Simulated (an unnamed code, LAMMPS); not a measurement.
# Liquid Cu54Zr46 (at. %) at 2000 K (147 atoms): cost and accuracy of settings

Aim: see how far forces, energy and pressure of liquid Cu54Zr46 (at. %) at 2000 K (147 atoms) move when the settings change, and what each change costs. A setting counts as converged where the r.m.s. difference of forces stays under 1 % of the r.m.s. force.

Main program and level: unnamed code; Kohn-Sham DFT, PBE, PAW (set soft_2), plane waves.

Most raw output is cut from this account.

## 1. The structure

The cell holds 147 atoms: 80 Cu and 67 Zr. Its edges and angles: a = 14.065 Å, b = 14.065 Å, c = 14.065 Å, α = 90.0°, β = 90.0°, γ = 90.0°. 147 atoms (80 Cu, 67 Zr) placed at random at 6.7 g/cm³, melted at 2200 K for 10 ps at fixed volume with the Finnis-Sinclair Cu-Zr potential (Mendelev, file CuZr_mm.eam.fs of the LAMMPS distribution). Snapshot at the end of a hold of 10 ps at 2000 K and zero pressure.

What the set-up can't give: The network of bonds at the start is that of the classical potential that made the cell, and needn't be the one that DFT or experiment would give. Only the Γ point is sampled, in a cell whose shortest periodic width is 14 Å.

## 2. How the cell was made

A classical potential supplies the starting structure, since it reaches far longer times than DFT.

This step: classical MD, Finnis-Sinclair Cu-Zr potential (Mendelev, file CuZr_mm.eam.fs of the LAMMPS distribution) (LAMMPS 22 Jul 2025 - Update 4).

in.lmp

```
# melt-quench of Cu80Zr67
units metal
atom_style atomic
boundary p p p
region box block 0 14.0507 0 14.0507 0 14.0507
create_box 2 box
mass 1 63.5460   # Cu
mass 2 91.2240   # Zr
create_atoms 1 random 80 606883 NULL overlap 1.92 maxtry 2000
create_atoms 2 random 67 606890 NULL overlap 1.92 maxtry 2000
pair_style eam/fs
pair_coeff * * CuZr_mm.eam.fs Cu Zr
neigh_modify delay 0 every 1 check yes
thermo_style custom step time temp pe press density
thermo_modify norm yes
timestep 0.002
thermo 100
min_style cg
minimize 1e-4 1e-4 200 2000
reset_timestep 0
velocity all create 2200 606884 mom yes dist gaussian
fix lim all nve/limit 0.05
fix lan all langevin 2200 2200 0.2 606885 zero yes
thermo 500
run 1000 post no
unfix lim
unfix lan
thermo 833
fix md all nvt temp 2200 2200 0.2
run 5000 post no
unfix md
thermo 833
fix md all npt temp 2200 2000 0.2 iso 0 0 2
run 2500 post no
unfix md
compute msd all msd com yes
thermo 1250
fix md all npt temp 2000 2000 0.2 iso 0 0 2
run 5000 post no
print "== T2000: mean square displacement over the hold $(c_msd[4]:%.2f) A^2"
unfix md
uncompute msd
write_dump all custom T2000.dump id type xs ys zs modify sort id
```

Command:

```bash
$ lmp -in in.lmp -log none -nocite
```

## 3. Plane-wave single point

This run is the reference for what follows, at a cutoff of 420 eV.

input.yaml

```yaml
crystal:
  lattice:
    - [14.0654, 0.0, 0.0]
    - [0.0, 14.0654, 0.0]
    - [0.0, 0.0, 14.0654]
  atoms:
    - { symbol: Cu, position: [0.71535, 0.48375, 0.25377] }
    - { symbol: Cu, position: [0.71373, 0.29688, 0.19717] }
    - { symbol: Cu, position: [0.24062, 0.56781, 0.20439] }
    - { symbol: Cu, position: [0.75848, 0.26872, 0.96671] }
    - { symbol: Cu, position: [0.33013, 0.08555, 0.83502] }
    - { symbol: Cu, position: [0.85765, 0.31256, 0.74208] }
    - { symbol: Cu, position: [0.12273, 0.46341, 0.39521] }
    - { symbol: Cu, position: [0.60555, 0.61852, 0.34781] }
    - { symbol: Cu, position: [0.81513, 0.53278, 0.15173] }
    - { symbol: Cu, position: [0.56264, 0.39045, 0.18858] }
    - { symbol: Cu, position: [0.04556, 0.67493, 0.58013] }
    - { symbol: Cu, position: [0.45214, 0.7941, 0.13824] }
    - { symbol: Cu, position: [0.39027, 0.89166, 0.26984] }
    - { symbol: Cu, position: [0.06899, 0.09329, 0.35575] }
    - { symbol: Cu, position: [0.31101, 0.85114, 0.66641] }
    - { symbol: Cu, position: [0.63654, 0.02973, 0.35258] }
    - { symbol: Cu, position: [0.9002, 0.29672, 0.48479] }
    - { symbol: Cu, position: [0.28354, 0.71801, 0.32268] }
    - { symbol: Cu, position: [0.90406, 0.72253, 0.68029] }
    - { symbol: Cu, position: [0.98894, 0.12886, 0.72579] }
    - { symbol: Cu, position: [0.61216, 0.00359, 0.68366] }
    - { symbol: Cu, position: [0.0852, 0.66533, 0.17727] }
    - { symbol: Cu, position: [0.56937, 0.11708, 0.21269] }
    - { symbol: Cu, position: [0.92306, 0.77575, 0.46695] }
    - { symbol: Cu, position: [0.15976, 0.45713, 0.07363] }
    - { symbol: Cu, position: [0.79466, 0.2669, 0.37292] }
    - { symbol: Cu, position: [0.89095, 0.22018, 0.61224] }
    - { symbol: Cu, position: [0.93748, 0.03424, 0.30271] }
    - { symbol: Cu, position: [0.24794, 0.18142, 0.61594] }
    - { symbol: Cu, position: [0.36005, 0.65061, 0.80951] }
    - { symbol: Cu, position: [0.59364, 0.22328, 0.64615] }
    - { symbol: Cu, position: [0.7354, 0.50943, 0.63951] }
    [... 109 atom lines left out ...]
    - { symbol: Zr, position: [0.28538, 0.26838, 0.79144] }
    - { symbol: Zr, position: [0.36722, 0.16869, 0.99967] }
    - { symbol: Zr, position: [0.23376, 0.81129, 0.16681] }
    - { symbol: Zr, position: [0.58152, 0.87497, 0.29655] }
    - { symbol: Zr, position: [0.59812, 0.23087, 0.32366] }
    - { symbol: Zr, position: [0.93525, 0.38856, 0.0877] }
kpoints:
  mp_grid: { grid: [1, 1, 1] }
hamiltonian:
  xc: pbe
scf:
  occupations: { method: cold, width: 0.15 }
output:
  forces: true
  stress: true
  populations: intrinsic
  dos:
    method: { smearing: { sigma: 0.1 } }
    de: 0.1
    projected: { site_lists: { Cu: [Cu], Zr: [Zr] } }
  eigenvalues: true
  write_density: true
  write_potential: true
  volumetric_format: npy
  elf: true
```

Command:

```bash
$ dft run input.yaml --threads 8 --pin off --max-ram 15872MiB --backend cpu --events-out ev --progress --plain --runs-dir out
```

Elapsed: 1.8 min, on 8 threads of Intel Xeon at 2.60GHz (Ice Lake), shared host; peak memory 8 GiB.

The run gave:

```yaml
free_energy: -810275.2666 eV
free_energy_per_atom: -5512.0766 eV/atom
scf_cycles: 13
pressure: 0.9776 GPa
r_m_s_force_component: 1.257 eV/Å
longest_force: 7.104 eV/Å
fermi_energy: 13.21 eV
levels_partly_filled_by_over_2_per_cent: 24
```

The r.m.s. force component of 1.3 eV/Å and the pressure of 0.98 GPa set the scale for the differences below.

## 4. RPW86 exchange with PBE correlation+rVV10

The model changes to rPW86 exchange with PBE correlation+rVV10: the semilocal functional is swapped along with the treatment of dispersion, so the differences belong to both.

This step: Kohn-Sham DFT, rPW86 exchange with PBE correlation+rVV10, PAW (set soft_2), plane waves (unnamed code).

input.yaml, the sections that differ from step 3:

```yaml
hamiltonian:
  xc: { exchange: rpw86, correlation: pbe }
  dispersion: rvv10
output:
  forces: true
  stress: true
  populations: true
  dos:
    method: { smearing: { sigma: 0.1 } }
    de: 0.1
    projected: { site_lists: { Cu: [Cu], Zr: [Zr] } }
  eigenvalues: true
# crystal, kpoints, scf: as in step 3
```

Run time: 1.9 min. Hardware: 8 threads; peak memory 8.8 GiB; 14 min of CPU time.

Keys that differ from the reference: hamiltonian.dispersion = "rvv10", hamiltonian.xc removed, hamiltonian.xc.correlation = "pbe" and hamiltonian.xc.exchange = "rpw86".

Forces differ from the reference by 76 meV/Å r.m.s., 6.1 % of their size; the pressure by +1.4 GPa.

## 5. Functional RPBE

This functional strengthens the gradient correction of exchange, which tends to weaken binding against PBE.

This step: Kohn-Sham DFT, RPBE, PAW (set soft_2), plane waves (unnamed code).

input.yaml, the sections that differ from step 4:

```yaml
hamiltonian:
  xc: rpbe
output:
  forces: true
  stress: true
  populations: intrinsic
  dos:
    method: { smearing: { sigma: 0.15 } }
    de: 0.1
    projected: { site_lists: { Cu: [Cu], Zr: [Zr] } }
  eigenvalues: true
# crystal, kpoints, scf: as in step 4
```

The job ended after 1.7 min (8 threads; peak memory 8 GiB; 12 min of CPU time).

Forces differ from the reference by 51 meV/Å r.m.s., 4.0 % of their size; the pressure by +2.7 GPa.

## 6. Cutoff 350 eV

A lower cutoff means fewer plane waves; the question is what that does to the forces. It goes from 420 to 350 eV.

This step: Kohn-Sham DFT, PBE, PAW (set soft_2), plane waves (unnamed code).

input.yaml, the sections that differ from step 5:

```yaml
hamiltonian:
  xc: pbe
output:
  forces: true
  stress: true
  populations: true
  dos:
    method: { smearing: { sigma: 0.1 } }
    de: 0.1
    projected: { site_lists: { Cu: [Cu], Zr: [Zr] } }
  eigenvalues: true
basis:
  ecutwfc: "350 eV"
# crystal, kpoints, scf: as in step 5
```

It took 81 s on 8 threads; peak memory 6.6 GiB; 9.6 min of CPU time.

The program notes that the cutoff lies under the one recommended for these potentials.

Forces differ from the reference by 4.0 meV/Å r.m.s., 0.32 % of their size, within a tolerance of 1 %; the energy by +9.0 meV/atom and the pressure by +0.04 GPa.

## 7. Cutoff 250 eV

A lower cutoff means fewer plane waves; the question is what that does to the forces. It goes from 420 to 250 eV.

Edit input.yaml of step 6 so:

```diff
@@ -18,3 +18,3 @@
   dos:
-    method: { smearing: { sigma: 0.1 } }
+    method: { smearing: { sigma: 0.08 } }
     de: 0.1
@@ -23,2 +23,2 @@
 basis:
-  ecutwfc: "350 eV"
+  ecutwfc: "250 eV"
```

It took 61 s on 8 threads; peak memory 4.4 GiB; 7.1 min of CPU time.

Forces differ from the reference by 122 meV/Å r.m.s., 9.7 % of their size, far over a tolerance of 1 %; the energy by +1462 meV/atom and the pressure by +1.6 GPa. The setting is coarser than the default on purpose.

## 8. The ladder side by side

Each row is set against the plane-wave reference (Kohn-Sham DFT, PBE, PAW (set soft_2), plane waves; r.m.s. force component 1.26 eV/Å). Energies are set beside the reference only for runs with its functional, potentials and electron count. The program adds a Pulay correction for the finite basis to its stress, so pressure follows the cutoff otherwise than in a code without one. Times are for 8 threads of Intel Xeon at 2.60GHz (Ice Lake), shared host. The reference's time includes ELF and grids, which some other runs skip.

```csv
run,"Δ force, r.m.s. (meV/Å)",share of r.m.s. force (%),Δ energy (meV/atom),Δ pressure (GPa),cycles,time,host memory (GiB)
reference,-,-,-,-,13,1.8 min,8.0
rPW86 exchange with PBE correlation+rVV10,76.2,6.06,-,1.43,13,1.9 min,8.8
functional RPBE,50.6,4.03,-,2.71,13,1.7 min,8.0
cutoff 350 eV,3.96,0.315,8.99,0.04,12,81 s,6.6
cutoff 250 eV,122,9.72,1462,1.65,13,61 s,4.4
```

## 9. What the reference run shows

With the settings judged, the reference run is read for its physics.

Length of the force by element:

```csv
element,coordination,atoms,mean length of the force (eV/Å),spread,least,most
Cu,all,80,1.95,1.23,0.471,7.10
Zr,all,67,1.75,1.00,0.241,4.29
```

Intrinsic-atomic-orbital charges by element:

```csv
element,coordination,atoms,mean charge (e),spread,least,most
Cu,all,80,0.248,0.0592,0.138,0.430
Zr,all,67,-0.296,0.119,-0.583,-0.0292
```

States in the cell by windows of 0.5 eV, zero at the Fermi level; the larger projections on atomic orbitals stand beside the total:

```csv
from (eV),to (eV),total,Cu d,Zr d,Cu s,Zr s
-10,-7.5,0.0,0.0,0.0,0.0,0.0
-7.5,-7,2.0,0.0,0.0,1.2,0.7
-7,-6.5,5.6,0.3,0.2,3.6,1.4
-6.5,-6,8.9,0.7,0.5,5.3,2.2
-6,-5.5,12.5,1.4,1.0,6.9,2.9
-5.5,-5,20.2,6.3,2.3,7.6,3.7
-5,-4.5,58.4,38.4,7.0,8.3,4.0
-4.5,-4,125.2,98.0,13.2,8.0,5.0
-4,-3.5,190.3,161.5,15.5,6.3,5.6
-3.5,-3,214.1,187.7,14.8,5.4,4.7
-3,-2.5,190.0,167.8,11.7,5.0,4.0
-2.5,-2,92.3,68.7,11.5,5.8,4.9
-2,-1.5,46.7,17.4,16.9,4.8,5.8
-1.5,-1,52.3,9.7,31.0,3.7,4.9
-1,-0.5,62.0,8.0,42.0,3.3,4.3
-0.5,0,74.9,7.4,54.4,3.2,3.9
0,0.5,71.4,5.8,53.4,2.8,3.2
0.5,1,61.6,4.2,46.1,2.4,2.8
1,1.5,56.6,3.2,43.2,2.2,2.4
1.5,2,58.5,2.8,45.4,2.2,2.6
2,2.5,62.0,2.4,48.4,2.6,2.8
2.5,3,60.7,1.9,46.9,2.8,2.9
```

Between -26 and -10 eV lie 5 more states.

The stored curve holds about 1161 of the 2324 electrons; the rest, give or take the few that broadening carries across the Fermi level, lie in deeper levels below its range.

The levels nearest the highest filled one (over half full), pooled over k-points and spins:

```csv
level less the highest filled one (eV),occupation
-0.074,1.72
-0.0517,1.52
-0.0406,1.42
-0.0263,1.27
-0.0165,1.18
0,1.01
0.0055,0.957
0.0331,0.703
0.0402,0.644
0.0602,0.491
0.0715,0.415
0.0783,0.373
```

Electrostatic potential energy in the ac plane at fractional y = 0.117, with atoms of Cu and Zr within 0.2 Å of it. With pseudopotentials it is smooth inside the atoms' cores, unlike the true potential.

Values in eV, 13 rows by 16 columns, each cell a mean:
```
  5  -3  10  14  13   1   2  13  11  11   0 -15  11   9  -4   7
 13  14  14  16   8  -9  11  14   7   8  14   9   3   7  -3   6
  7   9   7  15   6 -13  10  10   9  14  14 -14 -39   1  13   5
-22  13  10  10  15  16  15  12  12  16  16   6  -2  11  13 -28
  6  12  12   8  10  16  16  15  15  13  13 -16 -25  12  16   8
-22  -5  14  14  13  16  17  16   2 -28  -7  -2  -8  12  16   8
  1   7  16  17  17  16  16  16   2 -28  -6   6 -27 -17  13  12
  7   0  14  15  14   2  -6  12  15  13  14   9 -21 -12  13  16
 -8 -25   7  12  13 -11 -27   8  15  13  14  15  13  15  15  13
 14   4 -31 -17  13  12  10  14   1 -11  11  -6 -17   9  14  13
 13   9 -18  -8  14  15  12  13  -9 -25   8 -19 -35   4   6  -6
  6  12  14  15  15  14  14  15  15  15  16  11  10  14  -6 -32
 -3 -18   8  16  13  -3  -3  14  16  15  -1 -17  12  16  14  11
```
Columns run along a (14.1 Å; values clipped at the 3rd and 97th percentile), rows up along c (14.1 Å). Atoms in or near the plane, at fractional coordinates: Cu at (0.99, 0.73), Cu at (0.57, 0.21), Cu at (0.95, 0.13), Cu at (0.75, 0.62), Zr at (0.76, 0.21), Zr at (0.59, 0.53), Zr at (0.80, 0.46), Zr at (0.17, 0.23).

Valence density in the ac plane at fractional y = 0.117, with atoms of Cu and Zr within 0.2 Å of it. It is the smooth field of the valence electrons, not physical close to the nuclei.

Values in e/Å³, 13 rows by 16 columns, each cell a mean:
```
 0  1  0  0  0  1  1  0  0  0  2  6  0  0  1  0
 0  0  0  0  1  3  0  0  0  0  0  0  1  0  1  0
 1  0  0  0  1  3  0  0  0  0  0  1  3  1  0  1
 8  0  0  0  0  0  0  0  0  0  0  0  1  0  0 11
 1  0  0  0  0  0  0  0  0  0  0  7 13  0  0  1
 2  1  0  0  0  0  0  0  1  2  1  2  3  0  0  0
 1  0  0  0  0  0  0  0  1  2  1  0  2  2  0  0
 1  1  0  0  0  0  1  0  0  0  0  0  2  1  0  0
 3  8  0  0  0  1  2  0  0  0  0  0  0  0  0  0
 0  0  3  2  0  0  0  0  2  6  0  1  2  0  0  0
 0  0  2  1  0  0  0  0  4 14  0  2  3  1  1  3
 1  0  0  0  0  0  0  0  0  0  0  0  0  0  3 18
 1  2  0  0  0  1  1  0  0  0  2  7  0  0  0  0
```
Columns run along a (14.1 Å), rows up along c (14.1 Å). Atoms in or near the plane, at fractional coordinates: Cu at (0.99, 0.73), Cu at (0.57, 0.21), Cu at (0.95, 0.13), Cu at (0.75, 0.62), Zr at (0.76, 0.21), Zr at (0.59, 0.53), Zr at (0.80, 0.46), Zr at (0.17, 0.23).

Mean intrinsic-atomic-orbital charges: Cu +0.25, Zr -0.30 e. Among metals such projection charges depend strongly on the orbitals used and are no measure of ionicity. Within 0.4 eV of the Fermi level the largest share is Zr d (80 % of the projected weight).

## 10. Structure statistics

These statistics describe the geometry on which the runs were made.

Density 6.68 g/cm³, 18.93 Å³ an atom.

Pair distribution functions g(r), in bins of 0.2 Å:

```csv
r (Å),total,Cu-Cu,Cu-Zr,Zr-Zr
1.90,0.03,0.09,0.00,0.00
2.10,0.25,0.84,0.00,0.00
2.30,0.73,1.23,0.73,0.00
2.50,1.41,1.60,1.82,0.15
2.70,1.92,2.00,2.46,0.55
2.90,1.79,1.20,2.44,1.09
3.10,1.45,0.72,1.71,1.85
3.30,1.05,0.51,1.09,1.75
3.50,0.97,0.65,0.88,1.61
3.70,0.74,0.58,0.60,1.29
3.90,0.65,0.75,0.41,1.07
4.10,0.90,1.25,0.71,0.86
4.30,0.84,1.10,0.74,0.72
4.50,0.81,1.10,0.74,0.56
4.70,0.99,1.09,0.95,0.94
4.90,1.06,1.14,1.10,0.86
5.10,1.19,1.26,1.24,0.97
5.30,1.12,1.02,1.09,1.31
5.50,1.08,1.05,1.16,0.91
5.70,1.00,0.99,1.02,0.94
5.90,1.06,0.94,1.12,1.08
6.10,1.01,0.96,0.97,1.16
6.30,0.94,0.86,0.91,1.14
6.50,0.92,0.94,0.91,0.89
6.70,0.96,0.82,1.04,0.94
6.90,0.96,0.97,1.00,0.88
```

A closer look about Cu52, which bears the longest force: 10 atoms, nearest first, numbered in the order of the input, with positions taken from that point.

```csv
atom,x,y,z,distance (Å),intrinsic-atomic-orbital charge (e),Fx,Fy,Fz (eV/Å)
Cu52,0.00,0.00,0.00,0.00,0.17,-6.81,-1.49,1.37
Cu7,1.86,0.36,-0.29,1.91,0.19,6.35,0.43,-3.01
Cu17,-1.27,-1.99,0.97,2.55,0.22,1.78,2.01,-2.01
Cu41,-1.86,-0.46,-1.70,2.57,0.14,0.64,-0.04,-0.71
Cu48,1.60,1.25,1.66,2.62,0.26,0.30,0.45,1.06
Zr101,-0.72,2.14,-1.55,2.74,-0.42,-1.18,-0.04,0.58
Cu54,1.01,0.57,-2.58,2.83,0.17,-0.27,0.35,-0.98
Cu57,-0.93,1.90,1.95,2.87,0.22,-1.19,0.00,-0.51
Zr141,-3.02,0.91,0.44,3.18,-0.36,0.95,0.08,-0.07
Zr125,-0.48,-0.39,3.25,3.31,-0.42,-0.43,-0.29,-2.03
```

## 11. Outcome

* free energy per atom: -5512.0766 eV/atom
* pressure: 0.9776 GPa
* r.m.s. force component: 1.257 eV/Å
* wall time of the 5 DFT runs: 7.8 min

No finished run tests a higher cutoff or a denser k-mesh on its own, so convergence there is open, and in a cell without a clear gap sampling can be the largest error. Of the numerical variants, cutoff 350 eV (0.32 %) stays within 1 % of the reference; cutoff 250 eV (9.7 %) lies over 1 %. Among the changes of functional, dispersion, potentials or spin set against this reference, rPW86 exchange with PBE correlation+rVV10 moves the forces most, by 76 meV/Å r.m.s. (6.1 %).

24 levels are partly filled, by over 2 % (at Γ alone), as in a metal.

**Limits.** The force components of 1.3 eV/Å r.m.s. reflect the temperature of the frame as well as the gap between the generating potential and DFT. The stress is far from hydrostatic: its diagonal is 2.8, -0.7, 0.8 GPa, compression counted positive. The pressure of a single frame lacks the kinetic term.

[Logs are printed without paths, hosts, clocks, repeated set-up lines and the standing remarks that a program may print on its own settings, such as how far it seeks lower states.]

[Hosts, paths, dates, database ids (printed as entryN), source tags and the programs' standing remarks are cut or masked in the printed files.]
